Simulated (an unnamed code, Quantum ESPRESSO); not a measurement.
# ZnPt in the L10 ordering: electron–phonon coupling with Quantum ESPRESSO, part 2 of 6

Each step names its level of theory.

So far. Step 2 (Relaxing tightly for phonons): The largest force is now zero by symmetry and the largest stress component 5.3e-4 GPa. Step 3 (Ground state with pw.x): With these potentials, mesh and smearing the cell is at -0.54 GPa. The relaxed cell has a = 2.830, c = 3.487 Å (conventional setting).

The structure was built from a prototype and need not be the compound's stable phase.

## (4) Second program, linear response: cold smearing of 0.2 eV

Level of this step: DFT PBEsol, scalar-relativistic, plane waves, GBRV ultrasoft pseudopotentials (Quantum ESPRESSO).

ph.x gives each mode's frequency and linewidth; λ of a mode follows from Gaussian double-delta sums over the k mesh, here at four widths.

Contents of ph.in:

```
phonons and couplings
 &inputph
    prefix='x',
    outdir='./tmp',
    tr2_ph=1.0d-15,
    fildyn='x.dyn',
    fildvscf='dvscf',
    ldisp=.true.,
    nq1=2,
    nq2=2,
    nq3=2,
    electron_phonon='simple',
    el_ph_ngauss=0,
    el_ph_sigma=0.00734986,
    el_ph_nsigma=4,
    alpha_mix(1)=0.5,
    amass(1)=195.084,
    amass(2)=65.38,
 /
```

Run with:

```
OMP_NUM_THREADS=1 mpirun -n 4 ph.x -nk 4 -in ph.in > ph.x.log
```

The program printed:

```text
[banner, memory and clock lines left out]
Program PHONON v.7.5

     ./tmp/x.save/

     IMPORTANT: XC functional enforced from input :
     Exchange-correlation= PBESOL
                           (   1   4  10   8   0   0   0)
     Any further DFT definition will be discarded
     Please, verify this is what you really want

     G-vector sticks info

     negative rho (up, down):  1.756E-01 0.000E+00
     Reading collected, re-writing distributed wavefunctions in ./tmp/

     Dynamical matrices for ( 2, 2, 2)  uniform grid of q-points
     (   6 q-points):
       N         xq(1)         xq(2)         xq(3)
       1   0.000000000   0.000000000   0.000000000
       2   0.000000000   0.000000000  -0.405794176
       3   0.000000000  -0.500000000   0.000000000
       4   0.000000000  -0.500000000  -0.405794176
       5  -0.500000000  -0.500000000   0.000000000
       6  -0.500000000  -0.500000000  -0.405794176

     Number and degeneracy of irreps per q-point
       N         xq(1)         xq(2)         xq(3)   N irreps
       1   0.000000000   0.000000000   0.000000000       4
        1   1   2   2
       2   0.000000000   0.000000000  -0.405794176       4
        1   2   1   2
       3   0.000000000  -0.500000000   0.000000000       6
     No degeneracy
       4   0.000000000  -0.500000000  -0.405794176       6
     No degeneracy
       5  -0.500000000  -0.500000000   0.000000000       4
        1   1   2   2
       6  -0.500000000  -0.500000000  -0.405794176       4
        1   2   1   2

     Saving dvscf to file. Distribute only q points, not irreducible representations.

     Calculation of q =    0.0000000   0.0000000   0.0000000

     phonons and couplings

     bravais-lattice index     =            6
     lattice parameter (alat)  =       5.3476  a.u.
     unit-cell volume          =     188.4216 (a.u.)^3
     number of atoms/cell      =            2
     number of atomic types    =            2
     kinetic-energy cut-off    =      52.0000  Ry
     charge density cut-off    =     416.0000  Ry
     convergence threshold     =      1.0E-15
     beta                      =       0.5000
     number of iterations used =            4
     Exchange-correlation= PBESOL
                           (   1   4  10   8   0   0   0)

     celldm(1)=    5.34756  celldm(2)=    0.00000  celldm(3)=    1.23215
     celldm(4)=    0.00000  celldm(5)=    0.00000  celldm(6)=    0.00000

     crystal axes: (cart. coord. in units of alat)
               a(1) = (  1.0000  0.0000  0.0000 )
               a(2) = (  0.0000  1.0000  0.0000 )
               a(3) = (  0.0000  0.0000  1.2322 )

     reciprocal axes: (cart. coord. in units 2 pi/alat)
               b(1) = (  1.0000  0.0000  0.0000 )
               b(2) = (  0.0000  1.0000  0.0000 )
               b(3) = (  0.0000  0.0000  0.8116 )

     Atoms inside the unit cell:

     Cartesian axes

     site n.  atom      mass           positions (alat units)
        1  Pt    195.0840   tau(    1) = (    0.00000    0.00000    0.00000  )
        2  Zn     65.3800   tau(    2) = (    0.50000    0.50000    0.61608  )

     Computing dynamical matrix for
                    q = (   0.0000000   0.0000000   0.0000000 )

     17 Sym.Ops. (with q -> -q+G )

     G cutoff =  301.3316  (  27095 G-vectors)     FFT grid: ( 36, 36, 45)
     G cutoff =  150.6658  (   9535 G-vectors)  smooth grid: ( 25, 25, 32)

     number of k points=    60  Marzari-Vanderbilt smearing, width (Ry)=  0.0147

     PseudoPot. # 1 for Pt read from file:
     ./pseudo/Pt.upf
     Pseudo is Ultrasoft + core correction, Zval = 16.0
     Using radial grid of  985 points,  6 beta functions with:
                l(1) =   0
                l(2) =   0
                l(3) =   1
                l(4) =   1
                l(5) =   2
                l(6) =   2
     Q(r) pseudized with  8 coefficients,  rinner =    1.300   1.300   1.300
                                                       1.300   1.300

     PseudoPot. # 2 for Zn read from file:
     ./pseudo/Zn.upf
     Pseudo is Ultrasoft, Zval = 20.0
     Using radial grid of  943 points,  6 beta functions with:
                l(1) =   0
                l(2) =   0
                l(3) =   1
                l(4) =   1
                l(5) =   2
                l(6) =   2
     Q(r) pseudized with  8 coefficients,  rinner =    1.100   1.100   1.100
                                                       1.100   1.100

     Mode symmetry, D_4h(4/mmm) point group:

     Atomic displacements:
     There are    4 irreducible representations

     Representation     1      1 modes -  To be done

     Representation     2      1 modes -  To be done

     Representation     3      2 modes -  To be done

     Representation     4      2 modes -  To be done

     Alpha used in Ewald sum =   2.8000

     negative rho (up, down):  1.756E-01 0.000E+00

     Representation #   1 mode #   1

     Self-consistent Calculation

     Pert. #  1: Fermi energy shift (Ry) =     0.0000E+00     0.0000E+00

      thresh= 1.000E-02 alpha_mix =  0.500 |ddv_scf|^2 =  1.059E-04

     Pert. #  1: Fermi energy shift (Ry) =     0.0000E+00     0.0000E+00

      thresh= 1.029E-03 alpha_mix =  0.500 |ddv_scf|^2 =  5.643E-06

     Pert. #  1: Fermi energy shift (Ry) =     0.0000E+00     0.0000E+00

      thresh= 2.375E-04 alpha_mix =  0.500 |ddv_scf|^2 =  8.449E-08

     Pert. #  1: Fermi energy shift (Ry) =     0.0000E+00     0.0000E+00

      thresh= 2.907E-05 alpha_mix =  0.500 |ddv_scf|^2 =  1.590E-09

     Pert. #  1: Fermi energy shift (Ry) =     0.0000E+00     0.0000E+00

      thresh= 3.987E-06 alpha_mix =  0.500 |ddv_scf|^2 =  1.513E-11

     Pert. #  1: Fermi energy shift (Ry) =     0.0000E+00     0.0000E+00

      thresh= 3.889E-07 alpha_mix =  0.500 |ddv_scf|^2 =  1.035E-12

     Pert. #  1: Fermi energy shift (Ry) =     0.0000E+00     0.0000E+00

      thresh= 1.017E-07 alpha_mix =  0.500 |ddv_scf|^2 =  1.325E-14

     Pert. #  1: Fermi energy shift (Ry) =     0.0000E+00     0.0000E+00

      thresh= 1.151E-08 alpha_mix =  0.500 |ddv_scf|^2 =  1.509E-17

     End of self-consistent calculation

     Convergence has been achieved

     Representation #   2 mode #   2

     Self-consistent Calculation

     Pert. #  1: Fermi energy shift (Ry) =     0.0000E+00     0.0000E+00

      thresh= 1.000E-02 alpha_mix =  0.500 |ddv_scf|^2 =  2.595E-04

     Pert. #  1: Fermi energy shift (Ry) =     0.0000E+00     0.0000E+00

      thresh= 1.611E-03 alpha_mix =  0.500 |ddv_scf|^2 =  1.436E-05

     Pert. #  1: Fermi energy shift (Ry) =     0.0000E+00     0.0000E+00

      thresh= 3.789E-04 alpha_mix =  0.500 |ddv_scf|^2 =  1.973E-06

[...]
PseudoPot. # 2 for Zn read from file:
     ./pseudo/Zn.upf
     Pseudo is Ultrasoft, Zval = 20.0
     Using radial grid of  943 points,  6 beta functions with:
[...]
Q(r) pseudized with  8 coefficients,  rinner =    1.100   1.100   1.100
                                                       1.100   1.100

     atomic species   valence    mass     pseudopotential
     Pt               16.00   195.08400     Pt( 1.00)
     Zn               20.00    65.38000     Zn( 1.00)

     16 Sym. Ops., with inversion, found

   Cartesian axes

     site n.     atom                  positions (alat units)
         1        Pt     tau(   1) = (   0.0000000   0.0000000   0.0000000  )
         2        Zn     tau(   2) = (   0.5000000   0.5000000   0.6160759  )

     number of k points=   120  Marzari-Vanderbilt smearing, width (Ry)=  0.0147

     Number of k-points >= 100: set verbosity='high' to print them.

     Dense  grid:    27095 G-vectors     FFT dimensions: (  36,  36,  45)

     Smooth grid:     9535 G-vectors     FFT dimensions: (  25,  25,  32)

     The potential is recalculated from file :
     ./tmp/_ph0/x.q_6/x.save/charge-density

     negative rho (up, down):  1.756E-01 0.000E+00
     Starting wfcs are   25 atomic +    3 random wfcs

     Band Structure Calculation
     Davidson diagonalization with overlap

     ethr =  2.78E-11,  avg # of iterations = 15.1

     End of band structure calculation

     Number of k-points >= 100: set verbosity='high' to print the bands.

     the Fermi energy is    19.4864 ev

     Writing config to output data dir ./tmp/_ph0/x.q_6/x.save/ :
     XML data file

     phonons and couplings

     bravais-lattice index     =            6
     lattice parameter (alat)  =       5.3476  a.u.
     unit-cell volume          =     188.4216 (a.u.)^3
     number of atoms/cell      =            2
     number of atomic types    =            2
     kinetic-energy cut-off    =      52.0000  Ry
     charge density cut-off    =     416.0000  Ry
     convergence threshold     =      1.0E-15
     beta                      =       0.5000
     number of iterations used =            4
     Exchange-correlation= PBESOL
                           (   1   4  10   8   0   0   0)

     celldm(1)=    5.34756  celldm(2)=    0.00000  celldm(3)=    1.23215
     celldm(4)=    0.00000  celldm(5)=    0.00000  celldm(6)=    0.00000

     crystal axes: (cart. coord. in units of alat)
               a(1) = (  1.0000  0.0000  0.0000 )
               a(2) = (  0.0000  1.0000  0.0000 )
               a(3) = (  0.0000  0.0000  1.2322 )

     reciprocal axes: (cart. coord. in units 2 pi/alat)
               b(1) = (  1.0000  0.0000  0.0000 )
               b(2) = (  0.0000  1.0000  0.0000 )
               b(3) = (  0.0000  0.0000  0.8116 )

     Atoms inside the unit cell:

     Cartesian axes

     site n.  atom      mass           positions (alat units)
        1  Pt    195.0840   tau(    1) = (    0.00000    0.00000    0.00000  )
        2  Zn     65.3800   tau(    2) = (    0.50000    0.50000    0.61608  )

     Computing dynamical matrix for
                    q = (  -0.5000000  -0.5000000  -0.4057942 )

     17 Sym.Ops. (with q -> -q+G )

     G cutoff =  301.3316  (  27095 G-vectors)     FFT grid: ( 36, 36, 45)
     G cutoff =  150.6658  (   9535 G-vectors)  smooth grid: ( 25, 25, 32)

     number of k points=   120  Marzari-Vanderbilt smearing, width (Ry)=  0.0147

     PseudoPot. # 1 for Pt read from file:
     ./pseudo/Pt.upf
     Pseudo is Ultrasoft + core correction, Zval = 16.0
     Using radial grid of  985 points,  6 beta functions with:
[...]
l(5) =   2
                l(6) =   2
     Q(r) pseudized with  8 coefficients,  rinner =    1.300   1.300   1.300
                                                       1.300   1.300

     PseudoPot. # 2 for Zn read from file:
     ./pseudo/Zn.upf
     Pseudo is Ultrasoft, Zval = 20.0
     Using radial grid of  943 points,  6 beta functions with:
                l(1) =   0
                l(2) =   0
                l(3) =   1
                l(4) =   1
                l(5) =   2
                l(6) =   2
     Q(r) pseudized with  8 coefficients,  rinner =    1.100   1.100   1.100
                                                       1.100   1.100

     Mode symmetry, D_4h(4/mmm) point group:

     Atomic displacements:
     There are    4 irreducible representations

     Representation     1      1 modes -  To be done

     Representation     2      2 modes -  To be done

     Representation     3      1 modes -  To be done

     Representation     4      2 modes -  To be done

     Alpha used in Ewald sum =   2.8000

     negative rho (up, down):  1.756E-01 0.000E+00

     Representation #   1 mode #   1

     Self-consistent Calculation

[...]
End of self-consistent calculation

     Convergence has been achieved

     Representation #   2 modes #   2   3

     Self-consistent Calculation

[...]
End of self-consistent calculation

     Convergence has been achieved

     Representation #   3 mode #   4

     Self-consistent Calculation

[...]
thresh= 4.462E-09 alpha_mix =  0.500 |ddv_scf|^2 =  2.854E-17

     End of self-consistent calculation

     Convergence has been achieved

     Representation #   4 modes #   5   6

     Self-consistent Calculation

      thresh= 1.000E-02 alpha_mix =  0.500 |ddv_scf|^2 =  3.640E-05

      thresh= 6.033E-04 alpha_mix =  0.500 |ddv_scf|^2 =  2.148E-06

      thresh= 1.466E-04 alpha_mix =  0.500 |ddv_scf|^2 =  1.673E-08

      thresh= 1.293E-05 alpha_mix =  0.500 |ddv_scf|^2 =  3.031E-11

      thresh= 5.505E-07 alpha_mix =  0.500 |ddv_scf|^2 =  4.102E-12

      thresh= 2.025E-07 alpha_mix =  0.500 |ddv_scf|^2 =  4.545E-14

      thresh= 2.132E-08 alpha_mix =  0.500 |ddv_scf|^2 =  4.203E-16

     End of self-consistent calculation

     Convergence has been achieved

     Number of q in the star =    1
     List of q in the star:
          1  -0.500000000  -0.500000000  -0.405794176

     Diagonalizing the dynamical matrix

     q = (   -0.500000000  -0.500000000  -0.405794176 )

 **************************************************************************
     freq (    1) =       2.870132 [THz] =      95.737297 [cm-1]
     freq (    2) =       4.603535 [THz] =     153.557411 [cm-1]
     freq (    3) =       4.603535 [THz] =     153.557411 [cm-1]
     freq (    4) =       5.596821 [THz] =     186.689869 [cm-1]
     freq (    5) =       5.596821 [THz] =     186.689869 [cm-1]
     freq (    6) =       5.733694 [THz] =     191.255449 [cm-1]
 **************************************************************************

     Mode symmetry, D_4h(4/mmm) point group:

     freq (   1-   1) =         95.7  [cm-1]   --> A_2u X_4' M_4'
     freq (   2-   3) =        153.6  [cm-1]   --> E_u  X_5' M_5'
     freq (   4-   5) =        186.7  [cm-1]   --> E_g  X_5  M_5
     freq (   6-   6) =        191.3  [cm-1]   --> B_2g X_3  M_3

     Gaussian Broadening:   0.007 Ry, ngauss=   0
     DOS =  4.273725 states/spin/Ry/Unit Cell at Ef= 19.488745 eV
     double delta at Ef =  0.000000
[...]
Gaussian Broadening:   0.015 Ry, ngauss=   0
     DOS =  3.423057 states/spin/Ry/Unit Cell at Ef= 19.462869 eV
     double delta at Ef =  0.008834
[...]
Gaussian Broadening:   0.022 Ry, ngauss=   0
     DOS =  2.947447 states/spin/Ry/Unit Cell at Ef= 19.443882 eV
     double delta at Ef =  0.991012
[...]
lambda(    5)=  0.0032   gamma=    0.29 GHz
     lambda(    6)=  0.0003   gamma=    0.03 GHz

     Gaussian Broadening:   0.029 Ry, ngauss=   0
     DOS =  2.744309 states/spin/Ry/Unit Cell at Ef= 19.431527 eV
     double delta at Ef =  3.947094
     lambda(    1)=  0.0001   gamma=    0.00 GHz
     lambda(    2)=  0.0028   gamma=    0.16 GHz
     lambda(    3)=  0.0028   gamma=    0.16 GHz
     lambda(    4)=  0.0135   gamma=    1.11 GHz
     lambda(    5)=  0.0135   gamma=    1.11 GHz
     lambda(    6)=  0.0013   gamma=    0.11 GHz
```

This step gave:

```
highest frequency, solved or plainly interpolated : 225.3 cm⁻¹
omega log against width                           : 20.41, 19.35, 17.6, 15.22 meV, at widths 0.1 to 0.4 eV
```

As ph.x prints them, no sum rule imposed; at the zone centre the sum is no linewidth. Double-delta sums:

```
  q1    q2    q3  star  mode  omega (meV)  lambda_q, sigma 0.1 eV  lambda_q, sigma 0.2 eV  lambda_q, sigma 0.3 eV  lambda_q, sigma 0.4 eV  half width at sigma 0.2 (meV)
   0     0     0     1     1        -1.09                       0                       0                       0                       0                              0
   0     0     0     1     2      -0.9932                       0                       0                       0                       0                              0
   0     0     0     1     3      -0.9932                       0                       0                       0                       0                              0
   0     0     0     1     4        19.56                       0                       0                       0                       0                              0
   0     0     0     1     5        19.56                       0                       0                       0                       0                              0
   0     0     0     1     6        25.81                       0                       0                       0                 3.00e-4                              0
   0     0  -0.5     1     1        9.444                       0                       0                 1.00e-4                 5.00e-4                              0
   0     0  -0.5     1     2        9.444                       0                       0                 1.00e-4                 5.00e-4                              0
   0     0  -0.5     1     3        14.14                       0                       0                       0                       0                              0
   0     0  -0.5     1     4        17.91                       0                       0                       0                       0                              0
   0     0  -0.5     1     5        17.91                       0                       0                       0                       0                              0
   0     0  -0.5     1     6        27.94                  0.0201                  0.0741                  0.0697                  0.0551                         0.0457
   0  -0.5     0     2     1        10.14                       0                       0                 1.00e-4                 4.00e-4                              0
   0  -0.5     0     2     2        11.73                       0                  0.0072                  0.0193                  0.0233                        7.86e-4
   0  -0.5     0     2     3        17.58                       0                       0                 2.00e-4                  0.0013                              0
   0  -0.5     0     2     4        19.41                  0.6242                  0.2483                   0.143                  0.0938                        0.07395
   0  -0.5     0     2     5        22.93                       0                       0                 1.00e-4                 5.00e-4                              0
   0  -0.5     0     2     6        25.58                  0.6927                   0.319                  0.2012                   0.139                          0.165
   0  -0.5  -0.5     2     1        6.188                       0                  0.0215                  0.0638                  0.1169                        6.62e-4
   0  -0.5  -0.5     2     2        11.21                       0                       0                 2.00e-4                  0.0046                              0
   0  -0.5  -0.5     2     3        11.69                       0                       0                  0.0029                  0.0191                              0
   0  -0.5  -0.5     2     4        16.73                       0                       0                       0                 8.00e-4                              0
   0  -0.5  -0.5     2     5        26.42                       0                 3.00e-4                 9.00e-4                  0.0015                        1.65e-4
   0  -0.5  -0.5     2     6        27.75                       0                       0                 1.00e-4                 5.00e-4                              0
-0.5  -0.5     0     1     1        12.99                 6.00e-4                   0.004                  0.0034                  0.0026                        5.38e-4
-0.5  -0.5     0     1     2        13.97                  0.3538                  0.2497                  0.1646                  0.1147                         0.0385
-0.5  -0.5     0     1     3        13.97                  0.3538                  0.2497                  0.1646                  0.1147                         0.0385
-0.5  -0.5     0     1     4        21.01                  0.0063                  0.0451                  0.0387                  0.0281                        0.01572
-0.5  -0.5     0     1     5        26.21                  0.0235                  0.0164                  0.0107                  0.0072                       0.008892
-0.5  -0.5     0     1     6        26.21                  0.0235                  0.0164                  0.0107                  0.0072                       0.008892
-0.5  -0.5  -0.5     1     1        11.87                       0                       0                       0                 1.00e-4                              0
-0.5  -0.5  -0.5     1     2        19.04                       0                       0                 6.00e-4                  0.0028                              0
-0.5  -0.5  -0.5     1     3        19.04                       0                       0                 6.00e-4                  0.0028                              0
-0.5  -0.5  -0.5     1     4        23.15                       0                       0                  0.0032                  0.0135                              0
-0.5  -0.5  -0.5     1     5        23.15                       0                       0                  0.0032                  0.0135                              0
-0.5  -0.5  -0.5     1     6        23.71                       0                       0                 3.00e-4                  0.0013                              0
```

Mean over the q mesh without its centre; few wavevectors enter, so none of the widths can be taken as converged. Coupling constant λ, lambda against Gaussian width:

```csv
Gaussian width (eV),"coupling constant λ, lambda"
0.100,0.488
0.200,0.264
0.300,0.191
0.400,0.167
```

λ runs from 0.488 at 0.1 eV to 0.167 at 0.4 eV.

[end of part 2 of 6]

[Logs are printed without paths, hosts, clocks, repeated set-up lines and the standing remarks that a program may print on its own settings, such as how far it seeks lower states.]

[Hosts, paths, dates, database ids (printed as entryN), source tags and the programs' standing remarks are cut or masked in the printed files.]
